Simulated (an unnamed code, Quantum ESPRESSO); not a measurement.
# Conductance against width: vacuum gaps between two Al(100) faces, part 3 of 6

Aim: how the conductance falls as the barrier grows, for vacuum gaps between two Al(100) faces.

Quantum ESPRESSO 7.5; plane-wave DFT, PBE, GBRV ultrasoft pseudopotentials; cross-check by the unnamed code with PAW datasets.

So far. Step 2 (Self-consistent run, 3 Å): The run needed 26 iterations to bring the estimated error under 1e-07 Ry; the largest force on any atom, held or free, is 0.60 eV/Å.

### Step 4. Cross-check with the unnamed code, 3 Å

A second code with its own PAW datasets, on the same atoms.

Level of this step: plane-wave DFT, PBE, unnamed-code PAW (unnamed code).

The input, input.yaml:

```yaml
crystal:
  lattice:
    - [2.856711396, 0.0, 0.0]
    - [0.0, 2.856711396, 0.0]
    - [0.0, 0.0, 25.22]
  atoms:
    - { symbol: Al, position: [0.0, 0.0, 0.0] }
    - { symbol: Al, position: [0.5, 0.5, 0.0800951626] }
    - { symbol: Al, position: [0.0, 0.0, 0.1601903251] }
    - { symbol: Al, position: [0.5, 0.5, 0.2402854877] }
    - { symbol: Al, position: [0.0, 0.0, 0.3203806503] }
    - { symbol: Al, position: [0.5, 0.5, 0.4004758128] }
    - { symbol: Al, position: [0.0, 0.0, 0.5194290246] }
    - { symbol: Al, position: [0.5, 0.5, 0.5995241872] }
    - { symbol: Al, position: [0.0, 0.0, 0.6796193497] }
    - { symbol: Al, position: [0.5, 0.5, 0.7597145123] }
    - { symbol: Al, position: [0.0, 0.0, 0.8398096749] }
    - { symbol: Al, position: [0.5, 0.5, 0.9199048374] }
kpoints:
  mp_grid: { grid: [8, 8, 1] }
hamiltonian:
  xc: pbe
scf:
  occupations: { method: fermi_dirac, width: 0.1 }
  convergence: { dr2_threshold: 1.0e-08 }
output:
  transmission: { leads: [[0, 2]], e_range: [-0.4, 0.4], de: 0.4, kmesh: [16, 16] }
  write_potential: true
  write_density: true
  volumetric_format: npy
```

Command:

```bash
> dft run input.yaml --threads 4 --pin off --max-ram 8192MiB --backend cpu --events-out ev --progress --plain --runs-dir out
```

Numbers of over 12 decimals in the logs are rounded to 6 here.

The log of the run:

```text
Engine: dft, aarch64-unknown-linux-gnu
Pseudopotentials: kind: paw
Pseudopotential: Al, paw, valence charge 3, recommended cutoff 420 eV (normal), Al.paw
Functional definition: PBE
  parameter kappa = 0.804
  parameter beta = 0.066725
  exchange = pbe_x(kappa = kappa, mu = beta*pi^2/3)
  correlation = pbe_c(beta = beta)
Crystal: 12 atoms, lattice volume = 205.815 Å³
Basis set: ecut = 420 eV, 4041 PW (Γ)
Bands: 30, of which v1, the nominal top of the filled ones, is band 18 counted from 1 (17 counted from 0)
Symmetry: 16 space group operations
Space group: P4/nmm (ITA 129), of the structure as read, at distance tolerance 5.9e-5 Å
k-points: 15 of 64
Non-local potential: Al, projectors of the file, l = 0: 2, l = 1: 2, l = 2: 1
PAW form: soft (Blöchl's): semilocal exchange-correlation on the pseudo side does not see the compensation charge
PAW one-centre angular grid: Al, 110 points (default); XC on 64 Gauss nodes
Initial density: superposition of atomic densities (neutral atoms: chi_scale 0, normalization atom), corrected by the library's trained network
Initial wavefunctions: pseudopotential atomic-orbital guess
Functional: x = pbe(κ = 0.804, μ = 0.219515), c = pbe(β = 0.066725)
SCF iter   1: F=—  HF=-6449.569974 eV  |F-HF|=—  |Δ(HF+E_count)|=         —  Δρ=1.70e-3  dr2=1.90e-1  ethr=1.77e-3  ⟨swp⟩=7.1  Hψ=2371  notcnv=0
preconditioner: auto → Kerker (q_TF=auto, 2.040 Å⁻¹)  [metal: Δε(μ)=0.101 eV  Ē_g=6.928 eV  σ=0.100 eV  W_gap=0.25  n_scr=16 (ndim 8)  ℏωp=15.5 eV  f_vac=0.000  D(μ)=4.65/eV (n_scr^D=16)]
SCF iter   2: F=—  HF=-6449.565542 eV  |F-HF|=—  |Δ(HF+E_count)|=   4.43e-3  Δρ=9.12e-4  dr2=4.44e-2  ethr=5.27e-4  ⟨swp⟩=1.0  Hψ=570  notcnv=0  defer=2
SCF iter   3: F=—  HF=-6449.563678 eV  |F-HF|=—  |Δ(HF+E_count)|=   1.86e-3  Δρ=1.25e-4  dr2=8.79e-5  ethr=1.23e-4  ⟨swp⟩=1.1  Hψ=426  notcnv=0  defer=2
SCF iter   4: F=—  HF=-6449.563700 eV  |F-HF|=—  |Δ(HF+E_count)|=   2.13e-5  Δρ=2.83e-5  dr2=4.16e-6  ethr=2.44e-7  ⟨swp⟩=2.5  Hψ=673  notcnv=0  defer=2
SCF iter   5: F=—  HF=-6449.563688 eV  |F-HF|=—  |Δ(HF+E_count)|=   1.14e-5  Δρ=5.00e-6  dr2=8.31e-8  ethr=1.15e-8  ⟨swp⟩=1.7  Hψ=591  notcnv=0  defer=3
SCF iter   6: F=-6449.563688 eV  HF=-6449.563688 eV  |F-HF|=4.05e-10  |Δ(HF+E_count)|=   8.13e-9  Δρ=1.25e-6  dr2=3.63e-9  ethr=2.78e-11  ⟨swp⟩=7.1  Hψ=1448  notcnv=0
SCF 1 converged in 6 iterations: F = -6449.563688 eV  dr2 = 3.63e-9
  greatest PAW one-centre occupation: 0.464 electrons in one spin orbital (limit 2), on the Al atom at site 6 (counted from 0), in its partial waves of l = 0
transmission: 147 of 1440 steps passed
transmission: 288 of 1440 steps passed
[...]
transmission: 1440 of 1440 steps passed
SCF converged after 6 iterations
Free energy (F): -6449.563688 eV
Harris-Foulkes:  -6449.563688 eV  (|F-HF|=4.05e-10)
Internal energy: -6449.404401 eV  (E = F + TS)
E sigma→0 (E₀):  -6449.484045 eV
Entropy (-TS):   -0.159287 eV (-13.274 meV/atom)
Fermi energy:    7.474203 eV
--- Per-component energies (eV) ---
  E_band       = 114.328402
  E_kinetic    = 269.265551
  E_local      = 25.027908  (includes V_loc(G=0)·N_el)
  E_nonlocal   = 123.953592
  E_hartree    = 42.280136
  E_xc         = -474.731667
  E_vxc        = -344.763008  (∫ρ·V_xc dr)
  E_paw        = -5607.787076  (= ΣΔE_a)
  E_vpaw       = -43.715819  (= ΣTr[D̂ρ^β])
  E_aug_tail   = -0.000026  (compensation charges beyond the density's cutoff)
  E_ewald      = -827.412819
  E_smearing   = -0.159287  (= −TS)
  E_closure    = 0.000000  (closes the sum)
  Σ components = -6449.563688   (vs F -6449.563688, Δ=0.00e0)
--- Band table (eV; the first three rows and the last of 15) ---
  k-point 0: bands = [... 14 lower, 8.0719, 10.9344, 11.2149, 12.7913, 12.9768, 13.1627, 13.1627, 13.2355, ... 8 higher]
  k-point 1: bands = [... 14 lower, 8.3209, 9.6379, 9.8225, 10.0220, 10.4350, 10.8267, 11.2201, 11.4881, ... 8 higher]
  k-point 2: bands = [... 14 lower, 6.5246, 6.7170, 7.1400, 7.5160, 8.2524, 8.6779, 8.7938, 9.1775, ... 8 higher]
  k-point 14: bands = [... 14 lower, 6.4007, 6.4007, 6.5719, 6.5719, 6.8346, 6.8346, 7.0729, 7.0729, ... 8 higher]
--- Transmission ---
  basis      : 69 plane waves across, 32 finite elements along
  points     : 45, standing for a mesh of 16 x 16
  energies   : 3 from -0.400000 to 0.400000 eV about the Fermi level, 0.400000 eV apart; the leads are filled to 0.000000 eV, and channels, transmission and decay are at 0.000000 eV
  crystal 0  : Al2, at the sites [0, 2], period 4.0400 Å, over 24.24 Å; its Hamiltonian steps by up to 22.3 meV
    offset         : up to 0.0000 Å between an atom of the period and one for which it stands
    channels       : 1.503906e0 a spin
    conductance    : none, the energies end too early or step too widely for 300 K: set another output.transmission.e_range or a lower de, or, where they end at an eighth of basis.ecutwfc, a higher one
    slowest decay  : 0.0197 /Å at (0.5000, 0.4375)
  junction   : crystal 0 to crystal 0, -0.31 to 20.87 Å
    transmission   : 7.533678e-1 a spin
    conductance    : none, the energies end too early or step too widely for 300 K: set another output.transmission.e_range or a lower de, or, where they end at an eighth of basis.ecutwfc, a higher one
```

Wall time 23 s (4 threads of Arm Neoverse N1, shared host); peak memory 0.49 GiB.

This step gave:

```
free energy                                  : -6449.5637 eV
energy at zero smearing                      : -6449.4840 eV
smearing term TS                             : 0.1593 eV
Fermi energy                                 : 7.474 eV
symmetry operations                          : 16
transmission at the Fermi level, one spin    : 0.7534
step of the lead's Hamiltonian over a period : 22.3 meV
```

Per spin; mean over the k mesh across the current. The transmission, zone mean by energy, zero at the Fermi level:

```
energy (eV)  transmission, zone mean
     -0.400                    0.734
      0.000                    0.753
      0.400                    0.858
```

Per spin; mean over the k mesh across the current. Table of open channels, zone mean by energy, zero at the Fermi level:

```
energy (eV)  open channels, zone mean
     -0.400                      1.55
      0.000                      1.50
      0.400                      1.75
```

The unnamed code finds T = 0.753 against pwcond's 0.750.

### Step 5. Ground state, 4 Å

Level of this step: plane-wave DFT, PBE, GBRV ultrasoft pseudopotentials (Quantum ESPRESSO 7.5).

The input, j1.scf.in:

```
&control
  prefix = 'j1.scf'
  outdir = './out'
  pseudo_dir = './pseudo'
  calculation = 'scf'
  tprnfor = .true.
/
&system
  ibrav = 0
  nat = 12
  ntyp = 1
  ecutwfc = 40
  ecutrho = 200
  occupations = 'smearing'
  smearing = 'mv'
  degauss = 0.01
/
&electrons
  conv_thr = 1e-07
  mixing_beta = 0.25
  electron_maxstep = 120
  mixing_mode = 'local-TF'
/
ATOMIC_SPECIES
  Al  26.9815  al_pbe_v1.uspp.F.UPF
CELL_PARAMETERS angstrom
  2.85671139599365 0.00000000000000 0.00000000000000
  0.00000000000000 2.85671139599365 0.00000000000000
  0.00000000000000 0.00000000000000 26.22000000000000
ATOMIC_POSITIONS crystal
  Al  0.000000000000 0.000000000000 0.000000000000
  Al  0.500000000000 0.500000000000 0.077040427155
  Al  0.000000000000 0.000000000000 0.154080854310
  Al  0.500000000000 0.500000000000 0.231121281465
  Al  0.000000000000 0.000000000000 0.308161708619
  Al  0.500000000000 0.500000000000 0.385202135774
  Al  0.000000000000 0.000000000000 0.537757437071
  Al  0.500000000000 0.500000000000 0.614797864226
  Al  0.000000000000 0.000000000000 0.691838291381
  Al  0.500000000000 0.500000000000 0.768878718535
  Al  0.000000000000 0.000000000000 0.845919145690
  Al  0.500000000000 0.500000000000 0.922959572845
K_POINTS automatic
  8 8 1 0 0 0
```

Command:

```bash
> OMP_NUM_THREADS=1 mpirun -n 4 pw.x -nk 4 -in j1.scf.in > j1.scf.out
```

The log of the run:

```text
[banner, memory and clock lines left out]
Program PWSCF v.7.5 starts
[...]
Message from routine setup:
[...]
number of electrons       =        36.00
     number of Kohn-Sham states=           22
     kinetic-energy cutoff     =      40.0000  Ry
     charge density cutoff     =     200.0000  Ry
[...]
number of k points=    15  Marzari-Vanderbilt smearing, width (Ry)=  0.0100
[...]
Dense  grid:    68791 G-vectors     FFT dimensions: (  25,  25, 225)
[...]
Starting wfcs are   48 randomized atomic wfcs
[...]
estimated scf accuracy    <       0.87293071 Ry
[...]
estimated scf accuracy    <       0.60210644 Ry
[...]
estimated scf accuracy    <       0.00756064 Ry
[...]
estimated scf accuracy    <       0.01366262 Ry
[...]
estimated scf accuracy    <       0.01111541 Ry
[...]
negative rho (up, down):  1.147E-05 0.000E+00
[...]
estimated scf accuracy    <       0.00420767 Ry
[...]
negative rho (up, down):  5.786E-06 0.000E+00
[...]
estimated scf accuracy    <       0.00176075 Ry
[...]
estimated scf accuracy    <       0.00081659 Ry
[...]
estimated scf accuracy    <       0.00009734 Ry
[...]
estimated scf accuracy    <       0.00128034 Ry
[...]
estimated scf accuracy    <       0.00070658 Ry
[...]
estimated scf accuracy    <       0.00001009 Ry
[...]
estimated scf accuracy    <       0.00008437 Ry
[...]
estimated scf accuracy    <       0.00004855 Ry
[...]
estimated scf accuracy    <       0.00000087 Ry
[...]
estimated scf accuracy    <       0.00000889 Ry
[...]
estimated scf accuracy    <       0.00000219 Ry
[...]
estimated scf accuracy    <       0.00000173 Ry
[...]
estimated scf accuracy    <       0.00000125 Ry
[...]
estimated scf accuracy    <       0.00000022 Ry
[...]
the Fermi energy is     7.0246 ev
!    total energy              =     -80.42368454 Ry
     estimated scf accuracy    <          4.8E-09 Ry
     smearing contrib. (-TS)   =      -0.00094949 Ry
     internal energy E=F+TS    =     -80.42273505 Ry
[...]
one-electron contribution =       9.01579497 Ry
     hartree contribution      =      12.32605976 Ry
     xc contribution           =     -51.31591009 Ry
     ewald contribution        =     -50.44867968 Ry
     convergence has been achieved in  21 iterations
[...]
Total force =     0.020302     Total SCF correction =     0.000126
[...]
```

Numbers from this step:

```
free energy  : -1094.2200 eV
Fermi energy : 7.025 eV
```

### Step 6. Transmission with pwcond.x, 4 Å

The input, j1.cond.in:

```
&inputcond
  outdir = './out'
  prefixt = 'j1.scf'
  tran_file = 'j1.cond.dat'
  bdl = 2.8284271247
  bds = 9.1783860409
  ikind = 1
  ewind = 4.0
  epsproj = 1e-05
  nz1 = 7
  energy0 = 0.4
  denergy = -0.4
/
45
  0.00000000 0.00000000 0.00390625
  0.00000000 0.06250000 0.01562500
  0.00000000 0.12500000 0.01562500
  0.00000000 0.18750000 0.01562500
  0.00000000 0.25000000 0.01562500
  0.00000000 0.31250000 0.01562500
  0.00000000 0.37500000 0.01562500
  0.00000000 0.43750000 0.01562500
  0.00000000 0.50000000 0.00781250
  0.06250000 0.06250000 0.01562500
  0.06250000 0.12500000 0.03125000
  0.06250000 0.18750000 0.03125000
  0.06250000 0.25000000 0.03125000
  0.06250000 0.31250000 0.03125000
  0.06250000 0.37500000 0.03125000
  0.06250000 0.43750000 0.03125000
  0.06250000 0.50000000 0.01562500
  0.12500000 0.12500000 0.01562500
  0.12500000 0.18750000 0.03125000
  0.12500000 0.25000000 0.03125000
  0.12500000 0.31250000 0.03125000
  0.12500000 0.37500000 0.03125000
  0.12500000 0.43750000 0.03125000
  0.12500000 0.50000000 0.01562500
  0.18750000 0.18750000 0.01562500
  0.18750000 0.25000000 0.03125000
  0.18750000 0.31250000 0.03125000
  0.18750000 0.37500000 0.03125000
  0.18750000 0.43750000 0.03125000
  0.18750000 0.50000000 0.01562500
  0.25000000 0.25000000 0.01562500
  0.25000000 0.31250000 0.03125000
  0.25000000 0.37500000 0.03125000
  0.25000000 0.43750000 0.03125000
  0.25000000 0.50000000 0.01562500
  0.31250000 0.31250000 0.01562500
  0.31250000 0.37500000 0.03125000
  0.31250000 0.43750000 0.03125000
  0.31250000 0.50000000 0.01562500
  0.37500000 0.37500000 0.01562500
  0.37500000 0.43750000 0.03125000
  0.37500000 0.50000000 0.01562500
  0.43750000 0.43750000 0.01562500
  0.43750000 0.50000000 0.01562500
  0.50000000 0.50000000 0.00390625
3
```

Command:

```bash
> OMP_NUM_THREADS=1 mpirun -n 4 pwcond.x -in j1.cond.in > j1.cond.out
```

The log of the run:

```text
[banner, memory and clock lines left out]
Program PWCOND v.7.5 starts
[citation notice left out]

[...]
./out/j1.scf.save/

     IMPORTANT: XC functional enforced from input :
     Exchange-correlation= PBE
                           (   1   4   3   4   0   0   0)
     Any further DFT definition will be discarded
     Please, verify this is what you really want

     Reading collected, re-writing distributed wavefunctions

===== INPUT FILE containing all the regions =====

     GEOMETRY:

     lattice parameter (alat)  =       5.3984  a.u.
[...]
2 -->     3     0.00000     0.00000
    2 -->     4     0.00000     0.00000
   Total T_j, R_j =    0.00804  0.99196

    3 -->     1     0.00000     0.00000
    3 -->     2     0.00000     0.00000
    3 -->     3     0.00299     0.99701
    3 -->     4     0.00000     0.00000
   Total T_j, R_j =    0.00299  0.99701

    4 -->     1     0.00000     0.00000
    4 -->     2     0.00000     0.00000
    4 -->     3     0.00000     0.00000
    4 -->     4     0.00286     0.99714
   Total T_j, R_j =    0.00286  0.99714

E-Ef(ev), T(x2 spins) =   -0.4000000   0.0438408
   T_tot     0.40000      0.44923E+00
   T_tot     0.00000      0.36420E+00
   T_tot    -0.40000      0.30329E+00

[...]
```

This step gave:

* transmission at the Fermi level, one spin: 0.1821
* conductance: 0.1821 G₀

Per spin; mean over the k mesh across the current. Table of transmission, zone mean by energy, zero at the Fermi level:

```
energy (eV)  transmission, zone mean
     -0.400                    0.152
      0.000                    0.182
      0.400                    0.225
```

T goes from 0.750 to 0.182, a factor of 4.1.

### Step 7. The same in the unnamed code, 4 Å

Level of this step: plane-wave DFT, PBE, unnamed-code PAW (unnamed code).

The input, input.yaml:

```yaml
crystal:
  lattice:
    - [2.856711396, 0.0, 0.0]
    - [0.0, 2.856711396, 0.0]
    - [0.0, 0.0, 26.22]
  atoms:
    - { symbol: Al, position: [0.0, 0.0, 0.0] }
    - { symbol: Al, position: [0.5, 0.5, 0.0770404272] }
    - { symbol: Al, position: [0.0, 0.0, 0.1540808543] }
    - { symbol: Al, position: [0.5, 0.5, 0.2311212815] }
    - { symbol: Al, position: [0.0, 0.0, 0.3081617086] }
    - { symbol: Al, position: [0.5, 0.5, 0.3852021358] }
    - { symbol: Al, position: [0.0, 0.0, 0.5377574371] }
    - { symbol: Al, position: [0.5, 0.5, 0.6147978642] }
    - { symbol: Al, position: [0.0, 0.0, 0.6918382914] }
    - { symbol: Al, position: [0.5, 0.5, 0.7688787185] }
    - { symbol: Al, position: [0.0, 0.0, 0.8459191457] }
    - { symbol: Al, position: [0.5, 0.5, 0.9229595728] }
kpoints:
  mp_grid: { grid: [8, 8, 1] }
hamiltonian:
  xc: pbe
scf:
  occupations: { method: fermi_dirac, width: 0.1 }
  convergence: { dr2_threshold: 1.0e-08 }
output:
  transmission: { leads: [[0, 2]], e_range: [-0.4, 0.4], de: 0.4, kmesh: [16, 16] }
  write_potential: true
  write_density: true
  volumetric_format: npy
  elf: true
```

Command:

```bash
> dft run input.yaml --threads 4 --pin off --max-ram 8192MiB --backend cpu --events-out ev --progress --plain --runs-dir out
```

The log of the run:

```text
[...]
Crystal: 12 atoms, lattice volume = 213.976 Å³
Basis set: ecut = 420 eV, 4187 PW (Γ)
Bands: 30, of which v1, the nominal top of the filled ones, is band 18 counted from 1 (17 counted from 0)
Symmetry: 16 space group operations
[...]
k-points: 15 of 64
[...]
k-point 14: bands = [... 14 lower, 5.9775, 5.9775, 6.0914, 6.0914, 6.3734, 6.3734, 6.7532, 6.7532, ... 8 higher]
--- Transmission ---
  basis      : 69 plane waves across, 33 finite elements along
  points     : 45, standing for a mesh of 16 x 16
[...]
channels       : 1.503906e0 a spin
[...]
slowest decay  : 0.0270 /Å at (0.5000, 0.4375)
  junction   : crystal 0 to crystal 0, -0.31 to 21.87 Å
    transmission   : 1.748077e-1 a spin
[...]
[key lines of the parts left out:]
SCF converged after 8 iterations
Free energy (F): -6449.196948 eV
Fermi energy:    7.041265 eV
```

Wall time 24 s (4 threads); peak memory 0.5 GiB.

Read from the output:

- free energy: -6449.1969 eV
- energy at zero smearing: -6449.1075 eV
- smearing term TS: 0.1790 eV
- Fermi energy: 7.041 eV
- transmission at the Fermi level, one spin: 0.1748
- step of the lead's Hamiltonian over a period: 33.7 meV

Per spin; mean over the k mesh across the current. Transmission, zone mean against energy, zero at the Fermi level:

```
energy (eV)  transmission, zone mean
     -0.400                    0.145
      0.000                    0.175
      0.400                    0.224
```

The unnamed code finds T = 0.175 against pwcond's 0.182.

(Continued in part 4 of 6.)

[Logs are printed without paths, hosts, clocks, repeated set-up lines and the standing remarks that a program may print on its own settings, such as how far it seeks lower states.]

[Hosts, paths, dates, database ids (printed as entryN), source tags and the programs' standing remarks are cut or masked in the printed files.]

[Maps of the electrostatic potential energy from the unnamed code leave out the sawtooth potential of an applied field or a dipole correction, so their vacuum need not be flat; planar profiles and work functions include it.]
